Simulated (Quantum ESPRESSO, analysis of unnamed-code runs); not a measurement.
# SiC (F-43m):H_C (0), modes by finite differences (Quantum ESPRESSO)

Aim: the highest vibrational modes at H_C in SiC (F-43m), charge 0, from forces under small displacements. Model: a cell of 54 host atoms with 1 C taken out and 1 H put in.

Main program and level: Quantum ESPRESSO 7.5; Quantum ESPRESSO plane-wave DFT, PBE, PseudoDojo 0.4.1 SR PBE standard potentials; relaxation and finite-displacement force constants of a defect supercell.

### 1. The structure

The cell holds 54 atoms: 27 Si, 26 C and 1 H. Its edges and angles: a = 9.290 Å, b = 9.290 Å, c = 9.290 Å, α = 60.0°, β = 60.0°, γ = 60.0°. It derives from SiC. Nearest the centre at fractional (0.417, 0.417, 0.417): H28 at 0.01 Å, Si33 at 1.87 Å, Si29 at 1.89 Å, Si27 at 1.89 Å, Si45 at 1.89 Å, C34 at 3.07 Å, C16 at 3.07 Å, C26 at 3.09 Å.

The host's cell was relaxed beforehand at this level; the supercell's shortest repeat is 9.3 Å, and it is sampled at the zone centre.

### 2. Relaxation

Harmonic modes want a structure without forces; the start is slightly displaced and has no symmetry.

pw.in

```
&CONTROL
  calculation = 'relax'
  prefix = 'pwscf'
  outdir = './tmp'
  pseudo_dir = './pseudo'
  tprnfor = .true.
  disk_io = 'low'
  nstep = 90
  forc_conv_thr = 0.00047
  etot_conv_thr = 0.0001
/
&SYSTEM
  ibrav = 0
  nat = 54
  ntyp = 3
  ecutwfc = 82
  nbnd = 115
  occupations = 'smearing'
  smearing = 'fd'
  degauss = 0.00073499
  nspin = 2
  starting_magnetization(1) = 0.125
  starting_magnetization(2) = 0.125
  starting_magnetization(3) = 0.5
  tot_magnetization = 1
  nosym = .true.
/
&ELECTRONS
  conv_thr = 5d-08
  electron_maxstep = 100
  mixing_beta = 0.3
/
&IONS
  ion_dynamics = 'bfgs'
/
ATOMIC_SPECIES
Si    28.0850 Si.upf
C     12.0110 C.upf
H      1.0080 H.upf
CELL_PARAMETERS angstrom
   0.0000000000    6.5692129837    6.5692129837
   6.5692129837    0.0000000000    6.5692129837
   6.5692129837    6.5692129837    0.0000000000
ATOMIC_POSITIONS crystal
Si     0.0000266899   -0.0006526504    0.0006554593
C      0.0826988675    0.0817034947    0.0829296137
Si     0.0008994972   -0.0020233910    0.3354940549
C      0.0850084244    0.0824731505    0.4161100705
Si    -0.0012160522    0.0011492592    0.6657581081
C      0.0804823828    0.0851393739    0.7497815999
Si    -0.0014043349    0.3305322900   -0.0015401679
C      0.0824644039    0.4181549953    0.0813082026
Si    -0.0032657357    0.3308523539    0.3361722349
C      0.0840223439    0.4162363834    0.4158669101
Si     0.0000843291    0.3310146748    0.6654914460
C      0.0845460370    0.4136100556    0.7512097295
Si     0.0003805378    0.6649535482    0.0016388591
C      0.0836597969    0.7498191743    0.0832591012
Si     0.0030369157    0.6667324592    0.3304702746
C      0.0862171050    0.7473887587    0.4157451910
Si     0.0038864777    0.6645207164    0.6673478972
C      0.0854460233    0.7492041107    0.7480574588
Si     0.3342525931   -0.0010711440    0.0006400829
C      0.4167758268    0.0816813806    0.0865088649
Si     0.3327177599    0.0009061754    0.3328910002
C      0.4171366967    0.0824153137    0.4148738718
Si     0.3321036545   -0.0017924361    0.6705113209
C      0.4160377397    0.0794128117    0.7521060523
Si     0.3351861785    0.3343507292   -0.0020749880
C      0.4150852064    0.4174065286    0.0841676415
Si     0.3348697044    0.3308196193    0.3352757566
H      0.4172780401    0.4157795285    0.4168603875
Si     0.3322734982    0.3343668606    0.6651826648
C      0.4192500783    0.4155745033    0.7500792995
Si     0.3337359559    0.6654879933    0.0011235444
C      0.4161253420    0.7518734074    0.0838623287
Si     0.3332755287    0.6628696623    0.3341827398
C      0.4176153242    0.7469964671    0.4150227732
Si     0.3347592811    0.6633415800    0.6703663480
C      0.4181763918    0.7496160108    0.7489592898
Si     0.6674349536    0.0008357020   -0.0012385038
C      0.7481358900    0.0850166425    0.0828371702
Si     0.6657191418    0.0015408359    0.3318730707
C      0.7523093738    0.0814640714    0.4165768892
Si     0.6657545201    0.0006413154    0.6662292718
C      0.7514033400    0.0827584939    0.7460132284
Si     0.6680698931    0.3279431077    0.0005299013
C      0.7490601106    0.4193852876    0.0823426329
Si     0.6661887128    0.3366635666    0.3303021112
C      0.7479661624    0.4180750497    0.4185502468
Si     0.6669901088    0.3355183806    0.6641165826
C      0.7496556724    0.4151995983    0.7502274406
Si     0.6673578651    0.6688458334   -0.0036087286
C      0.7512939150    0.7487365101    0.0842449830
Si     0.6664468769    0.6656072369    0.3328071770
C      0.7492200577    0.7500951075    0.4165897328
Si     0.6692078230    0.6679023498    0.6622831756
C      0.7499480140    0.7508222297    0.7476450908
K_POINTS gamma
```

Run with:

```
$ OMP_NUM_THREADS=1 mpirun -n 4 pw.x -in pw.in > pw.out
```

The log of the run:

```text
[shortened: banners, details of potentials and solvers, and blank lines are left out]
     gamma-point specific algorithms are used
     bravais-lattice index     =            0
     lattice parameter (alat)  =      17.5561  a.u.
     unit-cell volume          =    3826.1908 (a.u.)^3
     number of atoms/cell      =           54
     number of atomic types    =            3
     number of electrons       =       213.00 (up: 107.00, down: 106.00)
     number of Kohn-Sham states=          115
     kinetic-energy cutoff     =      82.0000  Ry
     charge density cutoff     =     328.0000  Ry
     scf convergence threshold =      5.0E-08
     mixing beta               =       0.3000
     number of iterations used =            8  plain     mixing
     energy convergence thresh.=      1.0E-04
     force convergence thresh. =      4.7E-04
     Exchange-correlation= PBE
                           (   1   4   3   4   0   0   0)
     nstep                     =           90
     crystal axes: (cart. coord. in units of alat)
               a(1) = (   0.000000   0.707107   0.707107 )
               a(2) = (   0.707107   0.000000   0.707107 )
               a(3) = (   0.707107   0.707107   0.000000 )
     PseudoPot. # 1 for Si read from file:
     Si.upf
     Pseudo is Norm-conserving + core correction, Zval =  4.0
     PseudoPot. # 2 for C  read from file:
     C.upf
     Pseudo is Norm-conserving + core correction, Zval =  4.0
     PseudoPot. # 3 for H  read from file:
     H.upf
     Pseudo is Norm-conserving, Zval =  1.0
     atomic species   valence    mass     pseudopotential
     Si                4.00    28.08500     Si( 1.00)
     C                 4.00    12.01100     C ( 1.00)
     H                 1.00     1.00800     H ( 1.00)
     Starting magnetic structure
     atomic species   magnetization
     Si              0.125
     C               0.125
     H               0.500
     No symmetry found
     site n.     atom                  positions (alat units)
         1        Si     tau(   1) = (   0.0000020   0.0004824  -0.0004426  )
         2        C      tau(   2) = (   0.1164132   0.1171170   0.1162500  )
         3        Si     tau(   3) = (   0.2357994   0.2378662  -0.0007947  )
         4        C      tau(   4) = (   0.3525516   0.3543443   0.1184274  )
[...]
number of k points=     1  Fermi-Dirac smearing, width (Ry)=  0.0007
                       cart. coord. in units 2pi/alat
        k(    1) = (   0.0000000   0.0000000   0.0000000), wk =   1.0000000
     Dense  grid:   191772 G-vectors     FFT dimensions: ( 108, 108, 108)
     Generating pointlists ...
     new r_m :   0.0818 (alat units)  1.4364 (a.u.) for type    1
     new r_m :   0.0818 (alat units)  1.4364 (a.u.) for type    2
     new r_m :   0.0832 (alat units)  1.4611 (a.u.) for type    3
     starting charge     212.9823, renormalised to     213.0000
     Self-consistent Calculation
     iteration #  1     ecut=    82.00 Ry     beta= 0.30
     total energy              =    -541.30672031 Ry
     estimated scf accuracy    <      12.13041640 Ry
     total magnetization       =     1.00 Bohr mag/cell
     absolute magnetization    =     1.84 Bohr mag/cell
     iteration #  2     ecut=    82.00 Ry     beta= 0.30
     total energy              =    -541.56131190 Ry
     estimated scf accuracy    <       2.14975427 Ry
     total magnetization       =     1.00 Bohr mag/cell
[...]
c_bands:  1 eigenvalues not converged
     c_bands:  1 eigenvalues not converged
[...]
[... 379 further cycles ...]
[...]
iteration #  6     ecut=    82.00 Ry     beta= 0.30
     total energy              =    -542.43851773 Ry
     estimated scf accuracy    <          9.0E-10 Ry
     total magnetization       =     1.00 Bohr mag/cell
     absolute magnetization    =     1.14 Bohr mag/cell
     iteration #  7     ecut=    82.00 Ry     beta= 0.30
     Magnetic moment per site  (integrated on atomic sphere of radius R)
     atom   1 (R=0.073)  charge=  0.5539  magn= -0.0002
     atom   2 (R=0.081)  charge=  2.7795  magn=  0.0007
     atom   3 (R=0.073)  charge=  0.5511  magn=  0.0010
     atom   4 (R=0.081)  charge=  2.7896  magn=  0.0028
[...]
End of self-consistent calculation
 ------ SPIN UP ------------
          k = 0.0000 0.0000 0.0000 ( 23928 PWs)   bands (ev):
    -6.1146  -4.3153  -4.2744  -4.1677  -4.1259  -4.0818  -4.0502  -3.9753
    -3.7392  -3.4296  -3.4193  -3.4024  -3.3846  -3.3800  -2.7354  -1.7590
    -1.6764  -1.6459  -1.5744  -1.5711  -1.5474  -1.4999  -1.4790  -1.4499
    -1.4346  -1.4167   1.2160   1.7566   1.8672   2.0481   2.0756   2.1038
[...]
------ SPIN DOWN ----------
          k = 0.0000 0.0000 0.0000 ( 23928 PWs)   bands (ev):
    -6.0851  -4.2917  -4.1980  -4.1436  -4.1035  -4.0719  -4.0343  -3.9609
    -3.7258  -3.4063  -3.3958  -3.3869  -3.3665  -3.3650  -2.7192  -1.7379
    -1.6694  -1.6278  -1.5628  -1.5551  -1.5365  -1.4897  -1.4702  -1.4400
    -1.4282  -1.4096   1.2603   1.7970   2.0105   2.0724   2.0902   2.1166
[...]
the spin up/dw Fermi energies are    11.1643   10.8647 ev
!    total energy              =    -542.43851773 Ry
     estimated scf accuracy    <          1.5E-10 Ry
     smearing contrib. (-TS)   =      -0.00000000 Ry
     internal energy E=F+TS    =    -542.43851773 Ry
     The total energy is F=E-TS. E is the sum of the following terms:
     one-electron contribution =     128.66344538 Ry
     hartree contribution      =      71.09466387 Ry
     xc contribution           =    -200.56361565 Ry
     ewald contribution        =    -541.63301134 Ry
     total magnetization       =     1.00 Bohr mag/cell
     absolute magnetization    =     1.14 Bohr mag/cell
     convergence has been achieved in   7 iterations
     Forces acting on atoms (cartesian axes, Ry/au):
     atom    1 type  1   force =     0.00002587    0.00001295   -0.00005800
     atom    2 type  2   force =    -0.00006937   -0.00012627    0.00005058
     atom    3 type  1   force =     0.00002927   -0.00003201   -0.00011980
     atom    4 type  2   force =     0.00001720    0.00015280   -0.00005552
[...]
Total force =     0.001691     Total SCF correction =     0.000016
     Energy error            =      5.7E-06 Ry
     Gradient error          =      6.3E-04 Ry/Bohr
     number of scf cycles    =  41
     number of bfgs steps    =  39
     energy             old  =    -542.4385120026 Ry
     energy             new  =    -542.4385177321 Ry
     CASE: energy            _new < energy            _old
     new trust radius        =       0.0063254567 bohr
     new conv_thr            =       0.0000000005 Ry
ATOMIC_POSITIONS (crystal)
Si               0.0016520701       -0.0010764994       -0.0014646217
C                0.0874973819        0.0807008277        0.0787163289
Si              -0.0038753217        0.0181918277        0.3257749209
C                0.0858696749        0.0796390274        0.4201412205
[...]
Generating pointlists ...
     Self-consistent Calculation
     iteration #  1     ecut=    82.00 Ry     beta= 0.30
     total energy              =    -542.43852213 Ry
     estimated scf accuracy    <       0.00000380 Ry
     total magnetization       =     1.00 Bohr mag/cell
     absolute magnetization    =     1.14 Bohr mag/cell
     iteration #  2     ecut=    82.00 Ry     beta= 0.30
     total energy              =    -542.43852208 Ry
     estimated scf accuracy    <       0.00000099 Ry
     total magnetization       =     1.00 Bohr mag/cell
[...]
iteration #  6     ecut=    82.00 Ry     beta= 0.30
     total energy              =    -542.43852218 Ry
     estimated scf accuracy    <          7.7E-10 Ry
     total magnetization       =     1.00 Bohr mag/cell
     absolute magnetization    =     1.14 Bohr mag/cell
     iteration #  7     ecut=    82.00 Ry     beta= 0.30
     Magnetic moment per site  (integrated on atomic sphere of radius R)
     atom   1 (R=0.073)  charge=  0.5539  magn= -0.0002
     atom   2 (R=0.081)  charge=  2.7795  magn=  0.0007
     atom   3 (R=0.073)  charge=  0.5511  magn=  0.0010
     atom   4 (R=0.081)  charge=  2.7895  magn=  0.0029
[...]
End of self-consistent calculation
 ------ SPIN UP ------------
          k = 0.0000 0.0000 0.0000 ( 23928 PWs)   bands (ev):
    -6.1146  -4.3153  -4.2748  -4.1672  -4.1260  -4.0818  -4.0498  -3.9754
    -3.7394  -3.4295  -3.4198  -3.4024  -3.3846  -3.3798  -2.7354  -1.7587
    -1.6764  -1.6461  -1.5742  -1.5712  -1.5475  -1.5000  -1.4790  -1.4503
    -1.4344  -1.4168   1.2167   1.7562   1.8671   2.0484   2.0755   2.1037
[...]
------ SPIN DOWN ----------
          k = 0.0000 0.0000 0.0000 ( 23928 PWs)   bands (ev):
    -6.0852  -4.2920  -4.1983  -4.1431  -4.1036  -4.0719  -4.0339  -3.9609
    -3.7259  -3.4066  -3.3959  -3.3869  -3.3666  -3.3647  -2.7192  -1.7376
    -1.6694  -1.6279  -1.5625  -1.5552  -1.5366  -1.4898  -1.4702  -1.4403
    -1.4281  -1.4097   1.2611   1.7966   2.0105   2.0727   2.0900   2.1164
[...]
the spin up/dw Fermi energies are    11.1642   10.8645 ev
!    total energy              =    -542.43852218 Ry
     estimated scf accuracy    <          9.7E-11 Ry
     smearing contrib. (-TS)   =      -0.00000000 Ry
     internal energy E=F+TS    =    -542.43852218 Ry
     The total energy is F=E-TS. E is the sum of the following terms:
     one-electron contribution =     128.66662241 Ry
     hartree contribution      =      71.09296789 Ry
     xc contribution           =    -200.56349144 Ry
     ewald contribution        =    -541.63462105 Ry
     total magnetization       =     1.00 Bohr mag/cell
     absolute magnetization    =     1.14 Bohr mag/cell
     convergence has been achieved in   7 iterations
     Forces acting on atoms (cartesian axes, Ry/au):
     atom    1 type  1   force =    -0.00003444    0.00008461   -0.00005609
     atom    2 type  2   force =    -0.00000414   -0.00004895    0.00000418
     atom    3 type  1   force =     0.00000553    0.00001475   -0.00023399
     atom    4 type  2   force =    -0.00010874    0.00016967   -0.00006274
[...]
Total force =     0.001493     Total SCF correction =     0.000014
     Energy error            =      4.4E-06 Ry
     Gradient error          =      4.5E-04 Ry/Bohr
     bfgs converged in  42 scf cycles and  40 bfgs steps
     (criteria: energy <  1.0E-04 Ry, force <  4.7E-04 Ry/Bohr)
     End of BFGS Geometry Optimization
     Final energy             =    -542.4385221803 Ry
Begin final coordinates
ATOMIC_POSITIONS (crystal)
Si               0.0016520701       -0.0010764994       -0.0014646217
C                0.0874973819        0.0807008277        0.0787163289
Si              -0.0038753217        0.0181918277        0.3257749209
C                0.0858696749        0.0796390274        0.4201412205
[...]
End final coordinates
   JOB DONE.
```

It took 34 min on 4 MPI ranks of Arm Neoverse V2, shared host; peak memory 1.1 GiB; 2.3 h of CPU time.

(Part 1 of 2 ends here.)

[Logs are printed without paths, hosts, clocks, repeated set-up lines and the standing remarks that a program may print on its own settings, such as how far it seeks lower states.]

[Hosts, paths, dates, database ids (printed as entryN), source tags and the programs' standing remarks are cut or masked in the printed files.]
